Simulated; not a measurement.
# BiPb3N (built on the sites of a database entry of Ca3SbN): phonons up a ladder of methods, part 3 of 3

Which level is worth its cost for the vibrations of BiPb3N (built on the sites of a database entry of Ca3SbN)?

DFT PBEsol, scalar-relativistic, plane waves, PAW (the session's first sound run).

So far, highest optical mode at the zone centre (no LO-TO term) (cm⁻¹): step 5 (phonons at this level, cutoff 420 eV, level PBEsol, PAW) 154; step 7 (LDA, PAW, cell volume -3.4 %) 160; step 9 (PBE, PAW, cell volume +6.0 %) 141; step 11 (revPBE, PAW, cell volume +9.5 %) 133.

The structure was built from a prototype and need not be the compound's stable phase.

### 12. Relaxation at the next level, cutoff 1142.88 eV, level LDA, NC

LDA is the simplest rung. It overbinds, so a smaller cell is to be expected. Norm-conserving potentials are used, which need a higher cutoff. The cell is relaxed at this level first, starting from the base cell; the level goes from PBEsol, PAW to LDA, NC, with a cutoff of 1143 eV. More than one thing changes, so a shift can't be laid on one alone.

This step: DFT LDA, scalar-relativistic, plane waves, norm-conserving pseudopotentials.

Input file input.yaml:

```yaml
crystal:
  lattice:
    - [5.8725011716, 0.0, 0.0]
    - [0.0, 5.8725011716, 0.0]
    - [0.0, 0.0, 5.8725011716]
  atoms:
    - { symbol: Pb, position: [0.0, 0.5, 0.5] }
    - { symbol: Pb, position: [0.5, 0.0, 0.5] }
    - { symbol: Pb, position: [0.5, 0.5, 0.0] }
    - { symbol: Bi, position: [0.5, 0.5, 0.5] }
    - { symbol: "N", position: [0.0, 0.0, 0.0] }
kpoints:
  mp_grid: { grid: [6, 6, 6] }
hamiltonian:
  xc: lda
  pseudopotentials: { kind: nc }
scf:
  occupations: { method: methfessel_paxton, width: 0.2 }
output:
  forces: true
  stress: true
  eigenvalues: true
relax:
  adjacent_minimum: "off"
  f_tol: 0.001
  max_steps: 60
  cell: { stress_tol: 0.01 }
```

Started as:

```
$ dft run input.yaml --threads 4 --pin off --max-ram 14336MiB --backend cpu --events-out ev --progress --plain --runs-dir out
```

Numbers of over 12 decimals in the logs are rounded to 6 here.

Output:

```text
[...]
Crystal: 5 atoms, lattice volume = 202.521 Å³
Basis set: ecut = 1142.878222 eV, 17845 PW (Γ)
Bands: 38, of which v1, the nominal top of the filled ones, is band 31 counted from 1 (30 counted from 0)
Symmetry: 48 space group operations
[...]
k-points: 20 of 216
[...]
--- Relaxed structure (3 steps of the walk, 3 accepted, 1 SCFs on fresh bases) ---
[...]
cell:  # Å, volume = 195.3164 Å³
    - [5.802024, 0, 0]
    - [0, 5.802024, 0.0]
    - [0, 0.0, 5.802024]
  atoms:
    - { symbol: Pb, position: [0, 0.500000, 0.500000] }
    - { symbol: Pb, position: [0.500000, 0, 0.500000] }
    - { symbol: Pb, position: [0.500000, 0.500000, 0] }
    - { symbol: Bi, position: [0.500000, 0.500000, 0.500000] }
    - { symbol: N, position: [0, 0, 0] }
[key lines of the parts left out:]
SCF converged after 7 iterations
Free energy (F): -8230.408389 eV
Fermi energy:    5.513418 eV
P = ⅓ Tr σ = 0.0007 GPa (0.007 kbar)
```

Elapsed: 38 s, on 4 threads of Arm Neoverse V1, shared host; peak memory 1.2 GiB; 2.4 min of CPU time.

The steps of the relaxation:

| step | energy less that of the first step (eV) | largest force component (eV/Å) | pressure (GPa) | volume (Å³) |
| --- | --- | --- | --- | --- |
| 1 | 0.0000 | 0.0000 | -1.02 | 202.52 |
| 2 | -0.0239 | 0.0000 | -0.04 | 195.56 |
| 3 | -0.0239 | 0.0000 | 0.00 | 195.32 |
| 4* | -0.0238 | 0.0000 | 0.00 | 195.32 |

Relaxation steps marked * repeat the geometry before them on a plane-wave basis chosen anew for their cell, so energy and pressure can jump there.

Forces are held to the 48 operations that the run works with; a distortion that breaks them can't arise in this run.

| conventional cell, symmetrised | before | after | change |
| --- | --- | --- | --- |
| a (Å) | 5.873 | 5.802 | -1.2 % |
| b (Å) | 5.873 | 5.802 | -1.2 % |
| c (Å) | 5.873 | 5.802 | -1.2 % |
| volume (Å³/atom) | 40.50 | 39.06 | -3.6 % |

Final coordinates:

```xyz
5
Lattice="5.8020 0.0000 0.0000 0.0000 5.8020 0.0000 0.0000 0.0000 5.8020" Properties=species:S:1:pos:R:3 pbc="T T T"
Pb    0.0000    2.9010    2.9010
Pb    2.9010    0.0000    2.9010
Pb    2.9010    2.9010    0.0000
Bi    2.9010    2.9010    2.9010
N     0.0000    0.0000    0.0000
```

The volume is 39.06 Å³/atom, -3.6 % against the base level.

### 13. Phonons at this level, cutoff 1142.88 eV, level LDA, NC

Phonons at this level's own cell.

input.yaml, the sections that differ from step 12:

```yaml
crystal:
  lattice:
    - [5.8020244859, 0.0, 0.0]
    - [0.0, 5.8020244859, 0.0]
    - [0.0, 0.0, 5.8020244859]
  atoms:
    - { symbol: Pb, position: [0.0, 0.5, 0.5] }
    - { symbol: Pb, position: [0.5, 0.0, 0.5] }
    - { symbol: Pb, position: [0.5, 0.5, 0.0] }
    - { symbol: Bi, position: [0.5, 0.5, 0.5] }
    - { symbol: "N", position: [0.0, 0.0, 0.0] }
output:
  eigenvalues: true
phonons:
  method: dfpt
# kpoints, hamiltonian, scf: as in step 12
# relax: removed
```

Output:

```text
[...]
Crystal: 5 atoms, lattice volume = 195.316 Å³
Basis set: ecut = 1142.878222 eV, 17071 PW (Γ), exchange–correlation on 128×128×128 points (8 copies of the dense FFT grid, shifted against one another)
Bands: 38, of which v1, the nominal top of the filled ones, is band 31 counted from 1 (30 counted from 0)
Symmetry: 48 space group operations
k-points: 64 of 216 (irreducible under 8 space group operations)
[...]
k-point 1: bands = [... 27 lower, 2.1117, 5.1545, 5.1545, 5.2463, 6.6189, 6.6470, 6.6470, 7.0210, ... 3 higher]
  k-point 2: bands = [... 27 lower, 3.8735, 5.0518, 5.0518, 5.4293, 6.3081, 6.4225, 6.4225, 6.5897, ... 3 higher]
  k-point 63: bands = [... 27 lower, 3.6861, 6.0442, 6.0442, 6.0442, 6.6777, 6.6777, 6.6777, 7.2337, ... 3 higher]
[...]
ASR residual: 8.416e-5 → 0.000e0 eV/Å²; symmetrization residual: 3.071e-5 eV/Å²
  ASR residual per site (eV/Å²): 8.42e-5 8.42e-5 8.42e-5 5.71e-5 5.96e-5
[...]
[key lines of the parts left out:]
SCF converged after 15 iterations
Free energy (F): -8230.408389 eV
Fermi energy:    5.513419 eV
```

The job ended after 3.9 min (4 threads; peak memory 5.3 GiB; 15 min of CPU time).

The highest optical mode at the zone centre (no LO-TO term) is 160.8 cm⁻¹, +7.2 cm⁻¹ against the base run, at a volume -3.6 % from the base. Acoustic zeros apart, the lowest mode solved is imaginary, 186.1i cm⁻¹, so the energy falls along it.

### 14. Relaxation at the next level, cutoff 1142.88 eV, level PBEsol, PseudoDojo NC

Norm-conserving potentials of the PseudoDojo family are used (some regenerated from its inputs), which need a higher cutoff. With all else kept, this tests the treatment of the core. The cell is relaxed at this level first, starting from the base cell; the level goes from PBEsol, PAW to PBEsol, PseudoDojo NC, with a cutoff of 1143 eV.

This step: DFT PBEsol, scalar-relativistic, plane waves, PseudoDojo norm-conserving pseudopotentials.

Input file input.yaml:

```yaml
crystal:
  lattice:
    - [5.8725011716, 0.0, 0.0]
    - [0.0, 5.8725011716, 0.0]
    - [0.0, 0.0, 5.8725011716]
  atoms:
    - { symbol: Pb, position: [0.0, 0.5, 0.5] }
    - { symbol: Pb, position: [0.5, 0.0, 0.5] }
    - { symbol: Pb, position: [0.5, 0.5, 0.0] }
    - { symbol: Bi, position: [0.5, 0.5, 0.5] }
    - { symbol: "N", position: [0.0, 0.0, 0.0] }
kpoints:
  mp_grid: { grid: [6, 6, 6] }
hamiltonian:
  xc: pbesol
  pseudopotentials: { kind: nc, accuracy: standard }
scf:
  occupations: { method: methfessel_paxton, width: 0.2 }
output:
  forces: true
  stress: true
  eigenvalues: true
relax:
  adjacent_minimum: "off"
  f_tol: 0.001
  max_steps: 60
  cell: { stress_tol: 0.01 }
```

Output:

```text
[...]
Crystal: 5 atoms, lattice volume = 202.521 Å³
Basis set: ecut = 1142.878222 eV, 17845 PW (Γ), exchange–correlation on 144×144×144 points (8 copies of the dense FFT grid, shifted against one another)
Bands: 38, of which v1, the nominal top of the filled ones, is band 31 counted from 1 (30 counted from 0)
Symmetry: 48 space group operations
[...]
k-points: 20 of 216
[...]
--- Relaxed structure (2 steps of the walk, 2 accepted, 1 SCFs on fresh bases) ---
[...]
cell:  # Å, volume = 202.0556 Å³
    - [5.868003, 0, 0]
    - [0, 5.868003, 0.0]
    - [0.0, 0.0, 5.868003]
  atoms:
    - { symbol: Pb, position: [0, 0.5, 0.5] }
    - { symbol: Pb, position: [0.5, 0, 0.5] }
    - { symbol: Pb, position: [0.5, 0.5, 0] }
    - { symbol: Bi, position: [0.5, 0.5, 0.5] }
    - { symbol: N, position: [0, 0, 0] }
[key lines of the parts left out:]
SCF converged after 10 iterations
Free energy (F): -8190.646771 eV
Fermi energy:    5.399955 eV
P = ⅓ Tr σ = -0.0038 GPa (-0.038 kbar)
```

Wall time 36 s (4 threads); peak memory 1.4 GiB; 2.3 min of CPU time.

The volume is 40.41 Å³/atom, -0.2 % against the base level.

### 15. Phonons at this level, cutoff 1142.88 eV, level PBEsol, PseudoDojo NC

Phonons at this level's own cell.

input.yaml, the sections that differ from step 14:

```yaml
crystal:
  lattice:
    - [5.8680030213, 0.0, 0.0]
    - [0.0, 5.8680030213, 0.0]
    - [0.0, 0.0, 5.8680030213]
  atoms:
    - { symbol: Pb, position: [0.0, 0.5, 0.5] }
    - { symbol: Pb, position: [0.5, 0.0, 0.5] }
    - { symbol: Pb, position: [0.5, 0.5, 0.0] }
    - { symbol: Bi, position: [0.5, 0.5, 0.5] }
    - { symbol: "N", position: [0.0, 0.0, 0.0] }
output:
  eigenvalues: true
phonons:
  method: dfpt
# kpoints, hamiltonian, scf: as in step 14
# relax: removed
```

Output:

```text
[...]
Crystal: 5 atoms, lattice volume = 202.056 Å³
Basis set: ecut = 1142.878222 eV, 17773 PW (Γ), exchange–correlation on 144×144×144 points (8 copies of the dense FFT grid, shifted against one another)
Bands: 38, of which v1, the nominal top of the filled ones, is band 31 counted from 1 (30 counted from 0)
Symmetry: 48 space group operations
k-points: 64 of 216 (irreducible under 8 space group operations)
[...]
k-point 1: bands = [... 27 lower, 2.0345, 5.0640, 5.0640, 5.1483, 6.4973, 6.5207, 6.5207, 6.8581, ... 3 higher]
  k-point 2: bands = [... 27 lower, 3.7387, 4.9663, 4.9663, 5.3134, 6.1951, 6.2907, 6.2907, 6.4287, ... 3 higher]
  k-point 63: bands = [... 27 lower, 3.6444, 5.9102, 5.9102, 5.9102, 6.4242, 6.4242, 6.4242, 7.0206, ... 3 higher]
[...]
ASR residual: 2.865e-5 → 0.000e0 eV/Å²; symmetrization residual: 1.390e-5 eV/Å²
  ASR residual per site (eV/Å²): 1.81e-5 1.81e-5 1.81e-5 6.55e-6 2.87e-5
[...]
[key lines of the parts left out:]
SCF converged after 16 iterations
Free energy (F): -8190.646771 eV
Fermi energy:    5.399955 eV
```

Run time: 5.1 min. Hardware: 4 threads; peak memory 6.7 GiB.

The highest optical mode at the zone centre (no LO-TO term) is 154.3 cm⁻¹, +0.7 cm⁻¹ against the base run, at a volume -0.2 % from the base. Acoustic zeros apart, the lowest mode solved is imaginary, 179.5i cm⁻¹, so the energy falls along it.

### 16. Comparing the runs

Times are for 4 threads of Arm Neoverse V1, shared host. The series side by side:

| no. | level | highest optical mode at the zone centre (no LO-TO term) (cm⁻¹) | volume per atom (Å³) | lowest optical zone-centre mode (cm⁻¹) | time | memory (GiB) |
| --- | --- | --- | --- | --- | --- | --- |
| 1 | PBEsol, PAW | 153.6 | 40.50 | -179.3 | 68 s | 2.0 |
| 2 | LDA, PAW | 160.0 | 39.12 | -186.1 | 67 s | 1.9 |
| 3 | PBE, PAW | 140.9 | 42.94 | -170.2 | 97 s | 2.2 |
| 4 | revPBE, PAW | 132.6 | 44.34 | -166.4 | 1.7 min | 2.3 |
| 5 | LDA, NC | 160.8 | 39.06 | -186.1 | 3.9 min | 5.3 |
| 6 | PBEsol, PseudoDojo NC | 154.3 | 40.41 | -179.5 | 5.1 min | 6.7 |

### 17. The ladder

All rungs together, with their cost.

Cost is the CPU time of the rung's last relaxation and its phonon run. Ladder, by row:

| level | volume (Å³/atom) | gap on mesh (eV) | highest optical mode at Γ (cm⁻¹) | lowest solved mode, acoustic zeros apart (cm⁻¹) | highest frequency (cm⁻¹) | zero-point energy (eV/cell) | mean ε∞ | core-minutes |
| --- | --- | --- | --- | --- | --- | --- | --- | --- |
| PBEsol, PAW | 40.5 | 0 | 153.6 | -179.3 | – | – | – | 4.9 |
| LDA, PAW | 39.12 | 0 | 160 | -186.1 | – | – | – | 5.3 |
| PBE, PAW | 42.94 | 0 | 140.9 | -170.2 | – | – | – | 7.4 |
| revPBE, PAW | 44.34 | 0 | 132.6 | -166.4 | – | – | – | 7.9 |
| LDA, NC | 39.06 | 0 | 160.8 | -186.1 | – | – | – | 17.7 |
| PBEsol, PseudoDojo NC | 40.41 | 0 | 154.3 | -179.5 | – | – | – | 22.2 |

### 18. What came out

| Item | Value |
| --- | --- |
| highest optical mode at the zone centre (no LO-TO term), PBEsol, PAW | 154 cm⁻¹ |
| highest optical mode at the zone centre (no LO-TO term), LDA, PAW | 160 cm⁻¹ |
| highest optical mode at the zone centre (no LO-TO term), PBE, PAW | 141 cm⁻¹ |
| highest optical mode at the zone centre (no LO-TO term), revPBE, PAW | 133 cm⁻¹ |
| highest optical mode at the zone centre (no LO-TO term), LDA, NC | 161 cm⁻¹ |
| highest optical mode at the zone centre (no LO-TO term), PBEsol, PseudoDojo NC | 154 cm⁻¹ |

**Reading.** Across the rungs the highest optical mode at the zone centre (no LO-TO term) spans 133 cm⁻¹ (revPBE, PAW) to 161 cm⁻¹ (LDA, NC), a spread of 18.3 % of the base value, while the cell spans 39.06 (LDA, NC) to 44.34 Å³/atom (revPBE, PAW). Rung by rung, a larger cell goes with a softer mode, which suggests that volume drives much of the spread. The structure has imaginary modes at every level. The phonon runs cost from 4.3 min (LDA, PAW) to 20 min (PBEsol, PseudoDojo NC) of CPU time. The lowest optical mode at Γ spans -186 cm⁻¹ (LDA, NC) to -166 cm⁻¹ (revPBE, PAW) (negative means imaginary). With no gap, or one that is small against the smearing, the frequencies hang on the k mesh and the smearing, most of all near Kohn anomalies. Spin-orbit coupling is left out, which can matter for the heavy elements here. The starting cell was built on a prototype and not taken from a measurement, so the phase need not exist. These are harmonic frequencies at zero temperature: anharmonic shifts, linewidths and thermal expansion are left out.

[Logs are printed without paths, hosts, clocks, repeated set-up lines and the standing remarks that a program may print on its own settings, such as how far it seeks lower states.]

[Hosts, paths, dates, database ids (printed as entryN), source tags and the programs' standing remarks are cut or masked in the printed files.]
